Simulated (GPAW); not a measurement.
Computed results, one entry a study.

### 1T-FeI2 monolayer: simulated STM images

The cell holds 3 atoms: 2 I and 1 Fe. Cell: a = 4.032 Å, b = 4.032 Å, c = 17.228 Å, α = 90.0°, β = 90.0°, γ = 120.0°. Vacuum lies along c.

| Quantity | Value |
| --- | --- |
| method | GPAW, PAW setups; slab in vacuum (and 1 further level or step) |
| program | GPAW 26.7.0 |
| settings of one run | mode pw, cutoff 400 eV, PBE, k mesh (9, 9), fermi-dirac smearing, smearing width 0.05 eV, nbands 160, dipole on, probe 4.8 Å, height 4 Å, vac 7 Å, STM (-0.5, 0.5) V, collinear spin, starting moments 0 4 0 μB |
| cost | 3 runs, 11 min in all on 1 thread of INTEL XEON PLATINUM 8581C at 2.10GHz (Emerald Rapids), shared host (the runs of this entry) |
| notes | One magnetic start was tried; another order may lie lower. The layer’s cell and atoms come from the relaxation; spin-orbit coupling and temperature are left out. |
| work function, upper and lower face | 4.942 and 4.936 eV |
| dipole along the normal | -4.3e-4 e Å |
| corrugation at -0.5 V | 0.397 Å |
| corrugation at 0.5 V | 0.359 Å |

The tip height varies by 0.36 to 0.40 Å over the cell, much the same at every bias tried. Negative sample bias images filled states, positive bias empty ones. The images are of Tersoff-Hamann type: an s-wave tip, no tip-sample forces, heights closer than in a microscope.

[Hosts, paths, dates, database ids (printed as entryN), source tags and the programs' standing remarks are cut or masked in the printed files.]
